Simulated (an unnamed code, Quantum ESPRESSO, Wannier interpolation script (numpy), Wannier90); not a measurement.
# 1T CrSe2 monolayer: anomalous Hall and Nernst conductivities from Wannier functions, part 2 of 3

Wanted: a Wannier model of 1T CrSe2 monolayer with spin–orbit coupling, checked against the run, and its Hall response.

Quantum ESPRESSO and Wannier90; PBE, plane waves, spinors with spin–orbit coupling; Wannier interpolation.

So far. Step 4 (SCF on spinors): The run ends ferromagnetic, in the typed pattern.

## 8. Wannier90

Level of this step: PBE plane-wave DFT on spinors with spin-orbit coupling, PseudoDojo norm-conserving fully relativistic potentials; Wannier functions (Wannier90).

The subspace is chosen for smoothness across the zone with the frozen states kept; with no localisation steps the functions are the projections of the trial orbitals on that subspace.

The input, w.win:

```
num_wann = 28
num_bands = 94
exclude_bands = 1-28
dis_win_max = 21.48
dis_froz_max = 3.35
dis_num_iter = 100
dis_conv_tol = 1e-7
dis_mix_ratio = 0.8
num_iter = 0
conv_tol = 1e-6
conv_window = 4
num_print_cycles = 50
guiding_centres = true
spinors = true
spn_formatted = true
write_u_matrices = true
begin projections
f=-0.000000,0.000000,0.500000:s;d
f=0.333333,0.666667,0.593343:s;p
f=0.666667,0.333333,0.406657:s;p
end projections
begin unit_cell_cart
ang
 3.45365304 -0.00000000 0.00000000
 -1.72682652 2.99095127 -0.00000000
 0.00000000 0.00000000 15.99000000
end unit_cell_cart
begin atoms_frac
Cr -0.00000000 0.00000000 0.50000000
Se 0.33333333 0.66666667 0.59334276
Se 0.66666667 0.33333333 0.40665724
end atoms_frac
mp_grid = 5 5 1
begin kpoints
 0.0000000000 0.0000000000 0.0000000000
 0.0000000000 0.2000000000 0.0000000000
 0.0000000000 0.4000000000 0.0000000000
 ... (the rest of the uniform mesh)
end kpoints
```

The run is started by

```bash
> OMP_NUM_THREADS=1 mpirun -n 4 wannier90.x w > wannier90.out
```

Log:

```text
[excerpt: banners, tables of k-points and intermediate centres left out]
                                    SYSTEM
                                    ------
                              Lattice Vectors (Ang)
                    a_1     3.453653  -0.000000   0.000000
                    a_2    -1.726827   2.990951  -0.000000
                    a_3     0.000000   0.000000  15.990000
                   Unit Cell Volume:     165.17203  (Ang^3)
                        Reciprocal-Space Vectors (Ang^-1)
                    b_1     1.819287   1.050366  -0.000000
                    b_2     0.000000   2.100731  -0.000000
                    b_3     0.000000   0.000000   0.392945
 *----------------------------------------------------------------------------*
 |   Site       Fractional Coordinate          Cartesian Coordinate (Ang)     |
 +----------------------------------------------------------------------------+
 | cr   1   0.00000   0.00000   0.50000   |    0.00000   0.00000   7.99500    |
 | se   1   0.33333   0.66667   0.59334   |   -0.00000   1.99397   9.48755    |
 | se   2   0.66667   0.33333   0.40666   |    1.72683   0.99698   6.50245    |
 *----------------------------------------------------------------------------*
                                ------------
                                K-POINT GRID
                                ------------
             Grid size =  5 x  5 x  1      Total points =   25
 *---------------------------------- MAIN ------------------------------------*
 |  Number of Wannier Functions               :                28             |
 |  Number of Objective Wannier Functions     :                28             |
[... cut ...]
 | Iter  Delta Spread     RMS Gradient      Spread (Ang^2)  |<-- CONV
 +--------------------------------------------------------------------+<-- CONV
 Initial State
      0     0.401E+02     0.0000000000       40.1400165828  <-- CONV
 Final State
  WF centre and spread    1  ( -0.000000, -0.000000,  7.995000 )     2.26575870
  WF centre and spread    2  ( -0.000000,  0.000000,  7.995000 )     2.46663600
  WF centre and spread    3  (  0.000000,  0.000000,  7.995000 )     0.73419216
  WF centre and spread    4  (  0.000000, -0.000000,  7.995000 )     1.06034520
  WF centre and spread    5  ( -0.000000, -0.000000,  7.995000 )     0.74596511
  WF centre and spread    6  ( -0.000000,  0.000000,  7.995000 )     0.90560653
  WF centre and spread    7  ( -0.000000,  0.000000,  7.995000 )     0.74596418
  WF centre and spread    8  ( -0.000000,  0.000000,  7.995000 )     0.90560543
  WF centre and spread    9  (  0.000000,  0.000000,  7.995000 )     0.74576733
  WF centre and spread   10  (  0.000000,  0.000000,  7.995000 )     0.96319623
  WF centre and spread   11  (  0.000000,  0.000000,  7.995000 )     0.74576733
  WF centre and spread   12  ( -0.000000, -0.000000,  7.995000 )     0.96319595
  WF centre and spread   13  ( -0.000016,  1.993977,  9.468719 )     1.14056829
  WF centre and spread   14  ( -0.000016,  1.993977,  9.469673 )     1.12987029
  WF centre and spread   15  ( -0.000000,  1.993968,  9.485062 )     1.97037006
  WF centre and spread   16  ( -0.000000,  1.993968,  9.507649 )     1.84519878
  WF centre and spread   17  (  0.000017,  1.995384,  9.443734 )     1.87766275
  WF centre and spread   18  (  0.000016,  1.989824,  9.459745 )     1.80231857
  WF centre and spread   19  ( -0.000000,  1.992505,  9.443733 )     1.87767864
  WF centre and spread   20  ( -0.000000,  1.998252,  9.459744 )     1.80234109
  WF centre and spread   21  (  1.726843,  0.996974,  6.521281 )     1.14056822
  WF centre and spread   22  (  1.726843,  0.996975,  6.520327 )     1.12987029
  WF centre and spread   23  (  1.726827,  0.996984,  6.504938 )     1.97036997
  WF centre and spread   24  (  1.726827,  0.996984,  6.482351 )     1.84519879
  WF centre and spread   25  (  1.726810,  0.995567,  6.546266 )     1.87766267
  WF centre and spread   26  (  1.726810,  1.001127,  6.530255 )     1.80231855
  WF centre and spread   27  (  1.726827,  0.998447,  6.546267 )     1.87767837
  WF centre and spread   28  (  1.726827,  0.992699,  6.530256 )     1.80234113
  Sum of centres and spreads ( 13.814612, 23.927610,223.860000 )    40.14001659
         Spreads (Ang^2)       Omega I      =    30.016402951
        ================       Omega D      =     0.056928403
                               Omega OD     =    10.066685228
    Final Spread (Ang^2)       Omega Total  =    40.140016583
 Writing checkpoint file w.chk... done
 *---------------------------------------------------------------------------*
 |                               PLOTTING                                    |
 *---------------------------------------------------------------------------*
 All done: wannier90 exiting
```

Read from the output:

```yaml
gauge_invariant_spread: 30.02 Å²
diagonal_spread: 0.05693 Å²
off_diagonal_spread: 10.07 Å²
total_spread: 40.14 Å²
```

## 9. Check of the interpolation

Before any sum the model is held against the path.

The input, w.win:

```
(the same file with)
geninterp = true
```

The run is started by

```bash
> OMP_NUM_THREADS=1 postw90.x w > geninterp.out
```

Log:

```text
[excerpt: banners, tables of k-points and intermediate centres left out]
                                    SYSTEM
                                    ------
                              Lattice Vectors (Ang)
                    a_1     3.453653  -0.000000   0.000000
                    a_2    -1.726827   2.990951  -0.000000
                    a_3     0.000000   0.000000  15.990000
                   Unit Cell Volume:     165.17203  (Ang^3)
                        Reciprocal-Space Vectors (Ang^-1)
                    b_1     1.819287   1.050366  -0.000000
                    b_2     0.000000   2.100731  -0.000000
                    b_3     0.000000   0.000000   0.392945
 *----------------------------------------------------------------------------*
 |   Site       Fractional Coordinate          Cartesian Coordinate (Ang)     |
 +----------------------------------------------------------------------------+
 | cr   1   0.00000   0.00000   0.50000   |    0.00000   0.00000   7.99500    |
 | se   1   0.33333   0.66667   0.59334   |   -0.00000   1.99397   9.48755    |
 | se   2   0.66667   0.33333   0.40666   |    1.72683   0.99698   6.50245    |
 *----------------------------------------------------------------------------*
 *-------------------------------- POSTW90 -----------------------------------*
 |  Number of Wannier Functions               :                28             |
 |  Number of electrons per state             :                 1             |
 |  Scissor shift applied to conduction bands :             0.000             |
 |  Number of valence bands                   :       not defined             |
 |  Fermi energy (eV)                         :             0.000             |
 |  Output verbosity (1=low, 5=high)          :                 1             |
[... cut ...]
 *----------------------------------------------------------------------------*
 *----------------------------------------------------------------------------*
 *------------------------Generic Band Interpolation--------------------------*
 |  Compute Properties at given k-points      :                 T             |
 |  Calculate band gradients                  :                 F             |
 |  Write data into a single file             :                 T             |
 *----------------------------------------------------------------------------*
 *---------------------------------- K-MESH ----------------------------------*
 +----------------------------------------------------------------------------+
 |                    Distance to Nearest-Neighbour Shells                    |
 |                    ------------------------------------                    |
 |          Shell             Distance (Ang^-1)          Multiplicity         |
 |          -----             -----------------          ------------         |
 +----------------------------------------------------------------------------+
 | The b-vectors are chosen automatically                                     |
 | The following shells are used:                       1,  2                 |
 +----------------------------------------------------------------------------+
 |                        Shell   # Nearest-Neighbours                        |
 |                        -----   --------------------                        |
 |                          1               2                                 |
 |                          2               6                                 |
 +----------------------------------------------------------------------------+
 | Completeness relation is fully satisfied [Eq. (B1), PRB 56, 12847 (1997)]  |
 +----------------------------------------------------------------------------+
 |                  b_k Vectors (Ang^-1) and Weights (Ang^2)                  |
 |                  ----------------------------------------                  |
 |            No.         b_k(x)      b_k(y)      b_k(z)        w_b           |
 |            ---        --------------------------------     --------        |
 +----------------------------------------------------------------------------+
 |                           b_k Directions (Ang^-1)                          |
 |                           -----------------------                          |
 |            No.           x           y           z                         |
 |            ---        --------------------------------                     |
 +----------------------------------------------------------------------------+
 Reading restart information from file w.chk :
 written on   at 23:25:55 ... done
 *---------------------------------------------------------------------------*
 |                      Generic Band Interpolation routines                  |
 *---------------------------------------------------------------------------*
 |                                All done.                                  |
 *---------------------------------------------------------------------------*
 *===========================================================================*
 *===========================================================================*
 All done: postw90 exiting
```

Wannier model against the run's bands. Electronic bands along the path, in eV, zero at the Fermi level; # counts the bands kept:

```
  point    #11    #12    #13    #14    #15   #16   #17   #18
      Γ  -0.73   0.58   0.80   0.91   1.12  1.48  1.48  1.81
halfway  -0.88  -0.86  -0.51   0.05   0.51  1.28  1.66  2.37
      M  -1.25  -0.98  -0.86  -0.64  -0.31  0.94  2.33  2.47
halfway  -1.86  -1.80  -0.69  -0.42  -0.22  1.65  1.87  2.35
      K  -1.94  -1.91  -0.77  -0.25  -0.20  1.91  1.95  2.17
halfway  -0.97  -0.92  -0.82   0.01   0.25  1.74  1.82  2.07
      Γ  -0.73   0.58   0.80   0.91   1.12  1.48  1.48  1.81
```

The same for DFT:

```
point    #11    #12    #13    #14    #15   #16   #17   #18
    Γ  -0.73   0.58   0.80   0.91   1.12  1.48  1.48  1.81
    M  -1.25  -0.99  -0.89  -0.64  -0.30  0.94  2.33  2.51
    K  -1.94  -1.91  -0.76  -0.25  -0.19  1.88  1.91  2.18
    Γ  -0.73   0.58   0.80   0.91   1.12  1.48  1.48  1.81
```

This step gave:

- miss along the path near the Fermi energy, r.m.s.: 0.0093 eV
- miss along the path near the Fermi energy, largest: 0.0402 eV

## 10. Hall conductivity by postw90

postw90 sums the same curvature point by point at zero temperature, here on a coarse mesh as a check of size and sign.

The input, w.win:

```
(the same file with)
berry = true
berry_task = ahc
berry_kmesh = 55 55 1
berry_curv_adpt_kmesh = 3
berry_curv_adpt_kmesh_thresh = 100
fermi_energy_min = -0.6521
fermi_energy_max = 1.3479
fermi_energy_step = 0.1
```

The run is started by

```bash
> OMP_NUM_THREADS=1 mpirun -n 4 postw90.x w > ahc.out
```

Log:

```text
[excerpt: banners, tables of k-points and intermediate centres left out]
                                    SYSTEM
                                    ------
                              Lattice Vectors (Ang)
                    a_1     3.453653  -0.000000   0.000000
                    a_2    -1.726827   2.990951  -0.000000
                    a_3     0.000000   0.000000  15.990000
                   Unit Cell Volume:     165.17203  (Ang^3)
                        Reciprocal-Space Vectors (Ang^-1)
                    b_1     1.819287   1.050366  -0.000000
                    b_2     0.000000   2.100731  -0.000000
                    b_3     0.000000   0.000000   0.392945
 *----------------------------------------------------------------------------*
 |   Site       Fractional Coordinate          Cartesian Coordinate (Ang)     |
 +----------------------------------------------------------------------------+
 | cr   1   0.00000   0.00000   0.50000   |    0.00000   0.00000   7.99500    |
 | se   1   0.33333   0.66667   0.59334   |   -0.00000   1.99397   9.48755    |
 | se   2   0.66667   0.33333   0.40666   |    1.72683   0.99698   6.50245    |
 *----------------------------------------------------------------------------*
 *-------------------------------- POSTW90 -----------------------------------*
 |  Number of Wannier Functions               :                28             |
 |  Number of electrons per state             :                 1             |
 |  Scissor shift applied to conduction bands :             0.000             |
 |  Number of valence bands                   :       not defined             |
 |  Fermi energy     :      21 steps from   -0.652 to    1.348 eV             |
 |  Output verbosity (1=low, 5=high)          :                 1             |
[... cut ...]
 ==========     0.0045    -0.1226   266.1205
 Fermi energy (ev):    0.3479
  Points triggering refinement:    0( 0.00%)
 AHC (S/cm)       x          y          z
 ==========    -0.0121    -0.0601   146.5040
 Fermi energy (ev):    0.4479
  Points triggering refinement:    0( 0.00%)
 AHC (S/cm)       x          y          z
 ==========    -0.0107    -0.0719    96.5448
 Fermi energy (ev):    0.5479
  Points triggering refinement:    0( 0.00%)
 AHC (S/cm)       x          y          z
 ==========     0.0245    -0.1800    92.8789
 Fermi energy (ev):    0.6479
  Points triggering refinement:    0( 0.00%)
 AHC (S/cm)       x          y          z
 ==========     0.0241    -0.2733    92.7426
 Fermi energy (ev):    0.7479
  Points triggering refinement:    0( 0.00%)
 AHC (S/cm)       x          y          z
 ==========     0.0190    -0.2330    76.0014
 Fermi energy (ev):    0.8479
  Points triggering refinement:    0( 0.00%)
 AHC (S/cm)       x          y          z
 ==========     0.0224    -0.1716    18.3165
 Fermi energy (ev):    0.9479
  Points triggering refinement:    0( 0.00%)
 AHC (S/cm)       x          y          z
 ==========     0.0074    -0.1045   -60.6650
 Fermi energy (ev):    1.0479
  Points triggering refinement:    0( 0.00%)
 AHC (S/cm)       x          y          z
 ==========     0.0121    -0.0163  -140.8255
 Fermi energy (ev):    1.1479
  Points triggering refinement:    0( 0.00%)
 AHC (S/cm)       x          y          z
 ==========    -0.0097     0.1809  -160.3854
 Fermi energy (ev):    1.2479
  Points triggering refinement:    0( 0.00%)
 AHC (S/cm)       x          y          z
 ==========    -0.0117     0.2387  -127.1052
 Fermi energy (ev):    1.3479
  Points triggering refinement:    0( 0.00%)
 AHC (S/cm)       x          y          z
 ==========    -0.0078     0.2711   -51.5284
 *===========================================================================*
 *===========================================================================*
 All done: postw90 exiting
```

T = 0 K, mesh [55, 55, 1]. Anomalous Hall conductivity, xy against shift of the Fermi energy, zero at the Fermi energy typed for the model:

```
shift of the Fermi energy (eV)  anomalous Hall conductivity, xy (e²/h)
                        -1.000                                  -0.453
                        -0.900                                  -0.885
                        -0.800                                  -0.227
                        -0.700                                  -0.006
                        -0.600                                   0.639
                        -0.500                                    0.65
                        -0.400                                   0.481
                        -0.300                                   0.414
                        -0.200                                   0.409
                        -0.100                                    1.10
                         0.000                                   0.605
                         0.100                                   0.398
                         0.200                                   0.383
                         0.300                                   0.383
                         0.400                                   0.314
                         0.500                                   0.076
                         0.600                                  -0.251
                         0.700                                  -0.581
                         0.800                                  -0.662
                         0.900                                  -0.525
                         1.000                                  -0.213
```

The scan is centred on the Fermi energy typed for the model. At zero temperature and on this coarse mesh it is a rough check: at zero shift it gives 0.605 against 0.707 from the script's dense sum, whose Fermi energy is moved by -21 meV.

(Part 2 of 3 ends here.)

[Logs and program files are shortened in this print: banners, set-up blocks, solver, clock and traceback lines can be left out without a mark of their own.]

[Logs are printed without paths, hosts, clocks, repeated set-up lines and the standing remarks that a program may print on its own settings, such as how far it seeks lower states.]

[Hosts, paths, dates, database ids (printed as entryN), source tags and the programs' standing remarks are cut or masked in the printed files.]

[Where a cell is said to come from a database of computed structures, the database is the Materials Project.]

[Lattice constants of own cells that a recipe calls measured were typed without a cited source.]

[This study's Quantum ESPRESSO runs used version 7.5.]
